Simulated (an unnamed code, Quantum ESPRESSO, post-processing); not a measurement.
# Thickness dependence of honeycomb InAs, part 5 of 7

What does each added layer of honeycomb InAs bring in screening, and what does it do to the gap?

Quantum ESPRESSO 7.5; plane-wave DFT, PBE, SG15 norm-conserving pseudopotentials; geometry by the unnamed code with PAW datasets.

So far. Step 10 (SCF with pw.x, 2 layers: no field): By band count these two levels touch or overlap: there is no gap, and they are no band edges. Step 12 (Ground state, 2 layers: field 0.1 V/Å): By band count these two levels touch or overlap: there is no gap, and they are no band edges.

## 13. Potential by pp.x, 2 layers

n2.f1.pot.in

```
&inputpp
  prefix = 'n2.f1'
  outdir = './out'
  filplot = 'n2.f1.pot.dat'
  plot_num = 11
/
```

Started as:

```
$ OMP_NUM_THREADS=1 mpirun -n 4 pp.x -in n2.f1.pot.in > n2.f1.pot.out
```

Numbers from this step:

* slope of the potential above: 0.1000 eV/Å
* upper vacuum line continued to the top atoms, over the Fermi level: 4.985 eV
* slope of the potential below: 0.09996 eV/Å
* lower vacuum line continued to the bottom atoms, over the Fermi level: 5.221 eV

The slope in the vacuum is 0.100 eV/Å for an applied 0.10 V/Å, as it should be.

## 14. Bands along a path, 2 layers: no field

n2.f0.bands.in

```
&control
  prefix = 'n2.f0.bands'
  outdir = './out'
  pseudo_dir = './pseudo'
  calculation = 'bands'
  tefield = .true.
  dipfield = .true.
/
&system
  ibrav = 0
  nat = 4
  ntyp = 2
  ecutwfc = 60
  ecutrho = 240
  occupations = 'smearing'
  smearing = 'fd'
  degauss = 0.004
  edir = 3
  emaxpos = 0.97
  eopreg = 0.04
  eamp = 0.0
  nbnd = 22
/
&electrons
  conv_thr = 1e-07
  mixing_beta = 0.4
  electron_maxstep = 120
  mixing_mode = 'local-TF'
/
ATOMIC_SPECIES
  As  74.9216  As_ONCV_PBE-1.2.upf
  In  114.8180  In_ONCV_PBE-1.2.upf
CELL_PARAMETERS angstrom
  4.35092392774038 0.00000000000000 -0.00000000000000
  -2.17546196387019 3.76801065135674 0.00000000000000
  -0.00000000000000 0.00000000000000 21.62000000000000
ATOMIC_POSITIONS crystal
  As  0.666666666667 0.333333333333 0.410312775618
  In  0.333333333333 0.666666666667 0.451563590260
  As  0.333333333333 0.666666666667 0.589690681314
  In  0.666666666667 0.333333333333 0.548432952807
K_POINTS crystal_b
4
  0.0000000000 0.0000000000 0.0000000000 12
  0.5000000000 0.0000000000 0.0000000000 12
  0.3333333333 0.3333333333 0.0000000000 12
  0.0000000000 0.0000000000 0.0000000000 1
```

Started as:

```
$ cp -r out/n2.f0.save out/n2.f0.bands.save
$ cp out/n2.f0.xml out/n2.f0.bands.xml
$ OMP_NUM_THREADS=1 mpirun -n 4 pw.x -nk 4 -in n2.f0.bands.in > n2.f0.bands.out
```

Log:

```text
[banner, memory and clock lines left out]
Program PWSCF v.7.5 starts

          URL

     Presently no symmetry can be used with electric field

     Atomic positions and unit cell read from directory:
     ./out/n2.f0.bands.save/

     G-vector sticks info

     bravais-lattice index     =            0
     lattice parameter (alat)  =       8.2221  a.u.
     unit-cell volume          =    2391.9159 (a.u.)^3
     number of atoms/cell      =            4
     number of atomic types    =            2
     number of electrons       =        36.00
     number of Kohn-Sham states=           22
     kinetic-energy cutoff     =      60.0000  Ry
     charge density cutoff     =     240.0000  Ry
     Exchange-correlation= PBE
                           (   1   4   3   4   0   0   0)

     celldm(1)=   8.222055  celldm(2)=   0.000000  celldm(3)=   0.000000
     celldm(4)=   0.000000  celldm(5)=   0.000000  celldm(6)=   0.000000

     crystal axes: (cart. coord. in units of alat)
               a(1) = (   1.000000   0.000000  -0.000000 )
               a(2) = (  -0.500000   0.866025   0.000000 )
               a(3) = (  -0.000000   0.000000   4.969060 )

     reciprocal axes: (cart. coord. in units 2 pi/alat)
               b(1) = (  1.000000  0.577350  0.000000 )
               b(2) = ( -0.000000  1.154701 -0.000000 )
               b(3) = (  0.000000  0.000000  0.201245 )

     PseudoPot. # 1 for As read from file:
     ./pseudo/As_ONCV_PBE-1.2.upf
     Pseudo is Norm-conserving, Zval =  5.0
     Generated using ONCVPSP code by D. R. Hamann
     Using radial grid of  602 points,  6 beta functions with:
                l(1) =   0
                l(2) =   0
                l(3) =   1
                l(4) =   1
                l(5) =   2
                l(6) =   2

     PseudoPot. # 2 for In read from file:
     ./pseudo/In_ONCV_PBE-1.2.upf
     Pseudo is Norm-conserving, Zval = 13.0
     Generated using ONCVPSP code by D. R. Hamann
     Using radial grid of  602 points,  6 beta functions with:
                l(1) =   0
                l(2) =   0
                l(3) =   1
                l(4) =   1
                l(5) =   2
                l(6) =   2

     atomic species   valence    mass     pseudopotential
     As                5.00    74.92160     As( 1.00)
     In               13.00   114.81800     In( 1.00)

     No symmetry found

   Cartesian axes

     site n.     atom                  positions (alat units)
         1        As     tau(   1) = (   0.5000000   0.2886751   2.0388686  )
         2        In     tau(   2) = (  -0.0000000   0.5773503   2.2438464  )
         3        As     tau(   3) = (  -0.0000000   0.5773503   2.9302081  )
         4        In     tau(   4) = (   0.5000000   0.2886751   2.7251960  )

     number of k points=    37  Fermi-Dirac smearing, width (Ry)=  0.0040
                       cart. coord. in units 2pi/alat
        k(    1) = (   0.0000000   0.0000000   0.0000000), wk =   0.0540541
        k(    2) = (   0.0416667   0.0240563   0.0000000), wk =   0.0540541
        k(    3) = (   0.0833333   0.0481125   0.0000000), wk =   0.0540541
        k(    4) = (   0.1250000   0.0721688   0.0000000), wk =   0.0540541
        k(    5) = (   0.1666667   0.0962250   0.0000000), wk =   0.0540541
        k(    6) = (   0.2083333   0.1202813   0.0000000), wk =   0.0540541
        k(    7) = (   0.2500000   0.1443376   0.0000000), wk =   0.0540541
        k(    8) = (   0.2916667   0.1683938   0.0000000), wk =   0.0540541
        k(    9) = (   0.3333333   0.1924501   0.0000000), wk =   0.0540541
        k(   10) = (   0.3750000   0.2165064   0.0000000), wk =   0.0540541
        k(   11) = (   0.4166667   0.2405626   0.0000000), wk =   0.0540541
        k(   12) = (   0.4583333   0.2646189   0.0000000), wk =   0.0540541
        k(   13) = (   0.5000000   0.2886751   0.0000000), wk =   0.0540541
        k(   14) = (   0.4861111   0.3127314   0.0000000), wk =   0.0540541
        k(   15) = (   0.4722222   0.3367877   0.0000000), wk =   0.0540541
        k(   16) = (   0.4583333   0.3608439   0.0000000), wk =   0.0540541
        k(   17) = (   0.4444444   0.3849002   0.0000000), wk =   0.0540541
        k(   18) = (   0.4305556   0.4089564   0.0000000), wk =   0.0540541
        k(   19) = (   0.4166667   0.4330127   0.0000000), wk =   0.0540541
        k(   20) = (   0.4027778   0.4570690   0.0000000), wk =   0.0540541
        k(   21) = (   0.3888889   0.4811252   0.0000000), wk =   0.0540541
        k(   22) = (   0.3750000   0.5051815   0.0000000), wk =   0.0540541
        k(   23) = (   0.3611111   0.5292377   0.0000000), wk =   0.0540541
        k(   24) = (   0.3472222   0.5532940   0.0000000), wk =   0.0540541
        k(   25) = (   0.3333333   0.5773503   0.0000000), wk =   0.0540541
        k(   26) = (   0.3055556   0.5292377   0.0000000), wk =   0.0540541
        k(   27) = (   0.2777778   0.4811252   0.0000000), wk =   0.0540541
        k(   28) = (   0.2500000   0.4330127   0.0000000), wk =   0.0540541
        k(   29) = (   0.2222222   0.3849002   0.0000000), wk =   0.0540541
        k(   30) = (   0.1944444   0.3367877   0.0000000), wk =   0.0540541
        k(   31) = (   0.1666667   0.2886751   0.0000000), wk =   0.0540541
        k(   32) = (   0.1388889   0.2405626   0.0000000), wk =   0.0540541
        k(   33) = (   0.1111111   0.1924501   0.0000000), wk =   0.0540541
        k(   34) = (   0.0833333   0.1443376   0.0000000), wk =   0.0540541
        k(   35) = (   0.0555556   0.0962250   0.0000000), wk =   0.0540541
        k(   36) = (   0.0277778   0.0481125   0.0000000), wk =   0.0540541
        k(   37) = (   0.0000000   0.0000000   0.0000000), wk =   0.0540541

     Dense  grid:   150183 G-vectors     FFT dimensions: (  45,  45, 216)

     The potential is recalculated from file :
     ./out/n2.f0.bands.save/charge-density

     Adding external electric field

     Computed dipole along edir(3) :
        Dipole               -0.0000 Ry au,         -0.0001 Debye
        Dipole field         -0.0000 Ry au,

        Potential amp.        0.0000 Ry
        Total length         39.2216 bohr

     Starting wfcs are random

     Band Structure Calculation
     Davidson diagonalization with overlap

     ethr =  2.78E-10,  avg # of iterations = 52.8

     End of band structure calculation

          k = 0.0000 0.0000 0.0000 ( 18743 PWs)   bands (ev):

   -15.8254 -15.7568 -15.7568 -15.7541 -15.7541 -15.6252 -15.6252 -15.5554
   -15.4666 -15.4666 -12.6410 -11.6377  -6.0149  -2.0708  -2.0708  -2.0575
    -1.5330  -1.3140  -1.3140  -0.3101   2.2968   2.8741

          k = 0.0417 0.0241 0.0000 ( 18779 PWs)   bands (ev):

[...]
-15.8552 -15.7722 -15.7403 -15.7086 -15.7067 -15.6309 -15.6301 -15.5676
   -15.5217 -15.4676 -11.9887 -11.1910  -6.0609  -5.6647  -3.6081  -2.9939
    -1.9897  -1.8911   0.1261   0.9150   1.6234   2.8054

          k = 0.3333 0.1925 0.0000 ( 18770 PWs)   bands (ev):

   -15.8644 -15.7694 -15.7387 -15.6996 -15.6971 -15.6330 -15.6260 -15.5743
   -15.5330 -15.4680 -11.8209 -11.1024  -6.2178  -6.0196  -3.6891  -3.1300
    -2.0960  -1.9590   0.0519   0.8416   1.5478   2.7156

          k = 0.3750 0.2165 0.0000 ( 18746 PWs)   bands (ev):

   -15.8725 -15.7662 -15.7377 -15.6944 -15.6854 -15.6362 -15.6193 -15.5817
   -15.5438 -15.4682 -11.6544 -11.0318  -6.4520  -6.2520  -3.6879  -3.2406
    -2.1831  -2.0545  -0.0205   0.8111   1.4437   2.6206

          k = 0.4167 0.2406 0.0000 ( 18762 PWs)   bands (ev):

   -15.8787 -15.7633 -15.7371 -15.6910 -15.6742 -15.6408 -15.6110 -15.5883
   -15.5539 -15.4684 -11.5041 -10.9878  -6.6703  -6.4106  -3.6388  -3.3220
    -2.2476  -2.1606  -0.0782   0.8306   1.3213   2.5399

          k = 0.4583 0.2646 0.0000 ( 18778 PWs)   bands (ev):

   -15.8827 -15.7614 -15.7367 -15.6891 -15.6638 -15.6469 -15.6041 -15.5920
   -15.5626 -15.4686 -11.3922 -10.9714  -6.8109  -6.5153  -3.5825  -3.3718
    -2.2871  -2.2478  -0.1150   0.8871   1.2020   2.4862

          k = 0.5000 0.2887 0.0000 ( 18808 PWs)   bands (ev):

   -15.8840 -15.7607 -15.7367 -15.6884 -15.6549 -15.6543 -15.6020 -15.5918
   -15.5668 -15.4686 -11.3488 -10.9698  -6.8589  -6.5526  -3.5579  -3.3885
    -2.3005  -2.2824  -0.1275   0.9299   1.1381   2.4674

          k = 0.4861 0.3127 0.0000 ( 18798 PWs)   bands (ev):

   -15.8834 -15.7615 -15.7369 -15.6880 -15.6554 -15.6537 -15.6022 -15.5915
   -15.5667 -15.4689 -11.3455 -10.9686  -6.8563  -6.5531  -3.5535  -3.4257
    -2.3249  -2.2846  -0.0759   0.9542   1.1438   2.4859

          k = 0.4722 0.3368 0.0000 ( 18814 PWs)   bands (ev):

   -15.8815 -15.7640 -15.7375 -15.6868 -15.6569 -15.6520 -15.6028 -15.5907
   -15.5665 -15.4698 -11.3356 -10.9651  -6.8485  -6.5545  -3.5406  -3.5297
    -2.3939  -2.2915   0.0705   1.0209   1.1616   2.5434

          k = 0.4583 0.3608 0.0000 ( 18818 PWs)   bands (ev):

   -15.8782 -15.7679 -15.7384 -15.6850 -15.6593 -15.6493 -15.6039 -15.5895
   -15.5663 -15.4711 -11.3193 -10.9597  -6.8362  -6.5573  -3.6820  -3.5198
    -2.4963  -2.3036   0.2897   1.1143   1.1946   2.6446

          k = 0.4444 0.3849 0.0000 ( 18792 PWs)   bands (ev):

   -15.8739 -15.7728 -15.7395 -15.6827 -15.6622 -15.6460 -15.6054 -15.5879
   -15.5659 -15.4730 -11.2969 -10.9530  -6.8197  -6.5617  -3.8620  -3.4925
    -2.6180  -2.3215   0.5516   1.2147   1.2511   2.7946

          k = 0.4306 0.4090 0.0000 ( 18790 PWs)   bands (ev):

   -15.8685 -15.7786 -15.7407 -15.6805 -15.6650 -15.6424 -15.6075 -15.5860
   -15.5654 -15.4751 -11.2691 -10.9460  -6.8003  -6.5685  -4.0521  -3.4614
    -2.7438  -2.3461   0.8118   1.3057   1.3546   2.9953

          k = 0.4167 0.4330 0.0000 ( 18798 PWs)   bands (ev):

   -15.8623 -15.7848 -15.7420 -15.6796 -15.6663 -15.6387 -15.6102 -15.5840
   -15.5649 -15.4775 -11.2364 -10.9396  -6.7790  -6.5780  -4.2387  -3.4317
    -2.8583  -2.3782   1.0082   1.3776   1.5449   2.9813

          k = 0.4028 0.4571 0.0000 ( 18826 PWs)   bands (ev):

   -15.8554 -15.7914 -15.7433 -15.6809 -15.6649 -15.6352 -15.6135 -15.5819
   -15.5646 -15.4799 -11.1997 -10.9353  -6.7574  -6.5907  -4.4111  -3.4129
    -2.9438  -2.4188   1.1257   1.4275   1.8037   2.8838

          k = 0.3889 0.4811 0.0000 ( 18824 PWs)   bands (ev):

   -15.8482 -15.7979 -15.7446 -15.6837 -15.6614 -15.6322 -15.6173 -15.5796
   -15.5644 -15.4822 -11.1601 -10.9346  -6.7369  -6.6065  -4.5612  -3.4170
    -2.9827  -2.4685   1.2029   1.4563   2.0264   2.9036

          k = 0.3750 0.5052 0.0000 ( 18836 PWs)   bands (ev):

   -15.8409 -15.8044 -15.7457 -15.6866 -15.6569 -15.6301 -15.6213 -15.5772
   -15.5647 -15.4842 -11.1188 -10.9391  -6.7189  -6.6249  -4.6826  -3.4443
    -2.9704  -2.5278   1.2639   1.4661   2.1226   3.0976

          k = 0.3611 0.5292 0.0000 ( 18836 PWs)   bands (ev):

   -15.8338 -15.8106 -15.7466 -15.6891 -15.6517 -15.6304 -15.6241 -15.5747
   -15.5655 -15.4857 -11.0772 -10.9505  -6.7039  -6.6447  -4.7709  -3.4790
    -2.9206  -2.5969   1.3166   1.4591   2.1279   3.4054

          k = 0.3472 0.5533 0.0000 ( 18824 PWs)   bands (ev):

   -15.8273 -15.8164 -15.7472 -15.6907 -15.6461 -15.6345 -15.6243 -15.5721
   -15.5671 -15.4867 -11.0370 -10.9703  -6.6914  -6.6638  -4.8238  -3.5055
    -2.8482  -2.6754   1.3630   1.4377   2.1117   3.7236

          k = 0.3333 0.5774 0.0000 ( 18810 PWs)   bands (ev):

   -15.8219 -15.8216 -15.7474 -15.6913 -15.6403 -15.6401 -15.6241 -15.5695
   -15.5694 -15.4870 -11.0001 -10.9997  -6.6796  -6.6792  -4.8411  -3.5152
    -2.7624  -2.7623   1.4041   1.4042   2.1038   3.9682

          k = 0.3056 0.5292 0.0000 ( 18826 PWs)   bands (ev):

   -15.8307 -15.8139 -15.7465 -15.6889 -15.6531 -15.6276 -15.6255 -15.5766
   -15.5636 -15.4858 -11.0918 -10.9426  -6.6860  -6.6444  -4.7779  -3.4739
    -2.9549  -2.5693   1.3110   1.4760   2.1369   3.5612

          k = 0.2778 0.4811 0.0000 ( 18814 PWs)   bands (ev):

   -15.8370 -15.8102 -15.7442 -15.6823 -15.6668 -15.6300 -15.6142 -15.5864
   -15.5570 -15.4830 -11.2274 -10.9186  -6.6352  -6.5746  -4.6087  -3.3532
    -3.1563  -2.3676   1.2030   1.5448   2.2141   3.1451

          k = 0.2500 0.4330 0.0000 ( 18812 PWs)   bands (ev):

   -15.8407 -15.8084 -15.7420 -15.6805 -15.6729 -15.6383 -15.6006 -15.5974
   -15.5495 -15.4794 -11.3994 -10.9359  -6.5027  -6.4597  -4.3637  -3.3417
    -3.1660  -2.1775   1.1033   1.6101   2.2916   2.7563

          k = 0.2222 0.3849 0.0000 ( 18770 PWs)   bands (ev):

   -15.8418 -15.8062 -15.7407 -15.6933 -15.6625 -15.6508 -15.6077 -15.5877
   -15.5408 -15.4758 -11.5948 -10.9940  -6.3103  -6.2756  -4.0699  -3.4778
    -2.9284  -2.0171   1.0259   1.6508   2.3336   2.4117

          k = 0.1944 0.3368 0.0000 ( 18776 PWs)   bands (ev):

   -15.8408 -15.8024 -15.7407 -15.7051 -15.6672 -15.6525 -15.6160 -15.5764
   -15.5306 -15.4727 -11.7987 -11.0841  -6.1544  -5.9532  -3.7662  -3.5102
    -2.6581  -1.9004   0.9616   1.6356   2.1351   2.3276

          k = 0.1667 0.2887 0.0000 ( 18732 PWs)   bands (ev):

   -15.8383 -15.7966 -15.7418 -15.7157 -15.6861 -15.6439 -15.6219 -15.5676
   -15.5190 -15.4703 -11.9977 -11.1932  -6.0279  -5.5430  -3.5580  -3.3155
    -2.3746  -1.8307   0.8616   1.5424   1.9709   2.2920

          k = 0.1389 0.2406 0.0000 ( 18738 PWs)   bands (ev):

   -15.8351 -15.7891 -15.7439 -15.7251 -15.7055 -15.6369 -15.6256 -15.5616
   -15.5064 -15.4686 -12.1809 -11.3076  -5.9562  -5.0560  -3.3427  -2.9936
    -2.1026  -1.7968   0.6622   1.3662   1.9611   2.2673

          k = 0.1111 0.1925 0.0000 ( 18742 PWs)   bands (ev):

   -15.8317 -15.7804 -15.7465 -15.7337 -15.7235 -15.6318 -15.6272 -15.5580
   -15.4940 -15.4675 -12.3399 -11.4157  -5.9389  -4.5047  -3.0151  -2.6781
    -1.9029  -1.7450   0.3469   1.1110   2.0897   2.2869

          k = 0.0833 0.1443 0.0000 ( 18738 PWs)   bands (ev):

   -15.8287 -15.7717 -15.7492 -15.7418 -15.7380 -15.6283 -15.6273 -15.5562
   -15.4829 -15.4669 -12.4689 -11.5083  -5.9556  -3.9021  -2.6020  -2.3939
    -1.8690  -1.5858  -0.0724   0.7785   2.3104   2.3464

          k = 0.0556 0.0962 0.0000 ( 18739 PWs)   bands (ev):

   -15.8267 -15.7641 -15.7516 -15.7500 -15.7468 -15.6265 -15.6264 -15.5555
   -15.4742 -15.4667 -12.5637 -11.5788  -5.9836  -3.2640  -2.2610  -2.0433
    -1.8843  -1.4379  -0.5830   0.3739   2.3641   2.5825

          k = 0.0278 0.0481 0.0000 ( 18775 PWs)   bands (ev):

   -15.8257 -15.7589 -15.7554 -15.7533 -15.7520 -15.6256 -15.6255 -15.5554
   -15.4686 -15.4667 -12.6216 -11.6228  -6.0063  -2.6166  -2.1156  -1.9109
    -1.5791  -1.3462  -1.1485  -0.0589   2.3197   2.8071

          k = 0.0000 0.0000 0.0000 ( 18743 PWs)   bands (ev):

   -15.8254 -15.7568 -15.7568 -15.7541 -15.7541 -15.6252 -15.6252 -15.5554
   -15.4666 -15.4666 -12.6410 -11.6377  -6.0149  -2.0708  -2.0708  -2.0575
    -1.5330  -1.3140  -1.3140  -0.3101   2.2968   2.8741

     XML data file, pseudopotentials, collected wavefunctions

```

This step gave:

```
dipole along the normal              : -2.08e-5 e·Å
valence top, on the run's zero       : -1.314 eV
conduction bottom, on the run's zero : -1.314 eV
gap by band count                    : 3.79e-8 eV
```

Band numbers count within the set of bands kept for display. The electronic bands at the labelled points (eV, zero at the Fermi level; # counts the bands kept):

| point | #3 | #4 | #5 | #6 | #7 | #8 | #9 | #10 |
| --- | --- | --- | --- | --- | --- | --- | --- | --- |
| Γ | -0.76 | -0.75 | -0.22 | 0.00 | 0.00 | 1.00 | 3.61 | 4.18 |
| halfway | -2.12 | -1.53 | -0.56 | -0.55 | 1.49 | 2.30 | 2.99 | 4.17 |
| M | -2.25 | -2.08 | -0.99 | -0.97 | 1.18 | 2.24 | 2.45 | 3.78 |
| halfway | -2.93 | -2.12 | -1.55 | -1.07 | 2.32 | 2.69 | 2.85 | 4.29 |
| K | -3.53 | -2.21 | -1.45 | -1.45 | 2.71 | 2.71 | 3.41 | 5.28 |
| halfway | -2.25 | -2.01 | -1.06 | -0.52 | 2.17 | 2.85 | 3.28 | 3.60 |
| Γ | -0.76 | -0.75 | -0.22 | 0.00 | 0.00 | 1.00 | 3.61 | 4.18 |

The electronic bands as a text plot (rows in eV, shown from -5.5 to 3.6 only):

```
    3.4 |    ****                    *********    ********
    3.0 |        *******           **       **********
    2.6 |               **********************        **
    2.2 |      ****************** ***         ********  ****
    1.9 |    **                  *                    **    **
    1.5 |   *  *********       **                       **
    1.1 |*** **         *******                           **  ***
    0.7 |   *                                               **
    0.3 |                                                     **
    0.0 |******                                             *****
   -0.4 |   **********                            **************
   -0.8 |****       ************              ****    **    *****
   -1.2 | ** *****           ************ ****    ****    **  **
   -1.6 |      ** ****            **********    **    ****
   -1.9 |   *    ***  *********    ***      ****    ****    **
   -2.3 |    **     ***************   ******    ******
   -2.7 |                        **             **        **
   -3.1 |      **                  ***        **        **
   -3.5 |        *                    ********
   -3.8 |         **                                  **
   -4.2 |           **                              **
   -4.6 |***************                          ***************
   -5.0 |             *****                   ******
   -5.4 |                ***********************
         Γ                   M           K                      Γ
```

By band count these two levels touch or overlap: there is no gap, and they are no band edges.

## 15. Polarisability from the dipole between 0 and 0.1 V/A, 2 layers

This step gave:

* change of slope in the vacuum: 0.09999 eV/Å
* polarisability a cell: 8.131 Å³
* sheet polarisability 4πα/A: 6.232 Å

Change of the potential energy, second field less first against z:

| z (Å) | change of the potential energy, second field less first (eV) |
| --- | --- |
| 0 | -0.384 |
| 1 | -0.668 |
| 2 | -0.568 |
| 3 | -0.468 |
| 4 | -0.368 |
| 5 | -0.268 |
| 6 | -0.170 |
| 7 | -0.0776 |
| 8 | -0.0168 |
| 9 | -0.00390 |
| 10 | -0.00328 |
| 11 | 0.00148 |
| 12 | 0.00271 |
| 13 | 0.00622 |
| 14 | 0.0346 |
| 15 | 0.113 |
| 16 | 0.209 |
| 17 | 0.309 |
| 18 | 0.408 |
| 19 | 0.508 |
| 20 | 0.608 |
| 21 | 0.640 |

(Continued in part 6 of 7.)

[Logs are printed without paths, hosts, clocks, repeated set-up lines and the standing remarks that a program may print on its own settings, such as how far it seeks lower states.]

[Hosts, paths, dates, database ids (printed as entryN), source tags and the programs' standing remarks are cut or masked in the printed files.]

[Maps of the electrostatic potential energy from the unnamed code leave out the sawtooth potential of an applied field or a dipole correction, so their vacuum need not be flat; planar profiles and work functions include it.]
